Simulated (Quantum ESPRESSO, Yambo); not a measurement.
An input for Quantum ESPRESSO 7.5 (Zr2CO2 (MXene monolayer)):

```
&control
  calculation = 'nscf'
  prefix = 'x'
  outdir = 'o'
  pseudo_dir = 'pseudo'
/
&system
  ibrav = 0
  nat = 5
  ntyp = 3
  ecutwfc = 74.0
  nbnd = 80
  force_symmorphic = .true.
  noncolin = .true.
  lspinorb = .true.
/
&electrons
  conv_thr = 1e-9
  electron_maxstep = 80
  diago_full_acc = .true.
  diago_thr_init = 5e-6
/
ATOMIC_SPECIES
  C 12.011 C.upf
  Zr 91.224 Zr.upf
  O 15.999 O.upf
CELL_PARAMETERS angstrom
  3.3074899642 -0.0000000001 0.0000000000
  -1.6537449821 2.8643703318 0.0000000000
  0.0000000000 0.0000000000 18.0000000000
ATOMIC_POSITIONS crystal
  C 0.0000000000 0.0000000000 0.5000000000
  Zr 0.3333333333 0.6666666667 0.5776947465
  Zr 0.6666666667 0.3333333333 0.4223052535
  O 0.6666666667 0.3333333333 0.6286459004
  O 0.3333333333 0.6666666667 0.3713540996
K_POINTS automatic
  9 9 1 0 0 0
```

```sh
OMP_NUM_THREADS=1 mpirun -n 8 pw.x -nk 4 -in pw.in > pw.out
```

Q: How long will it take on 8 MPI ranks of Arm Neoverse V1, shared host, and how much memory?

It took 34 s; on shared hardware allow 17 s to 67 s. Peak host memory was 1.3 GiB.

[Paths, hosts, dates, memory and timing lines, banners, echoed tables and standing remarks are left out of the program output.]

[Logs are printed without paths, hosts, clocks, repeated set-up lines and the standing remarks that a program may print on its own settings, such as how far it seeks lower states.]

[Runs of the session that timed out or met a known fault of the program may be left out.]

[Hosts, paths, dates, database ids (printed as entryN), source tags and the programs' standing remarks are cut or masked in the printed files.]
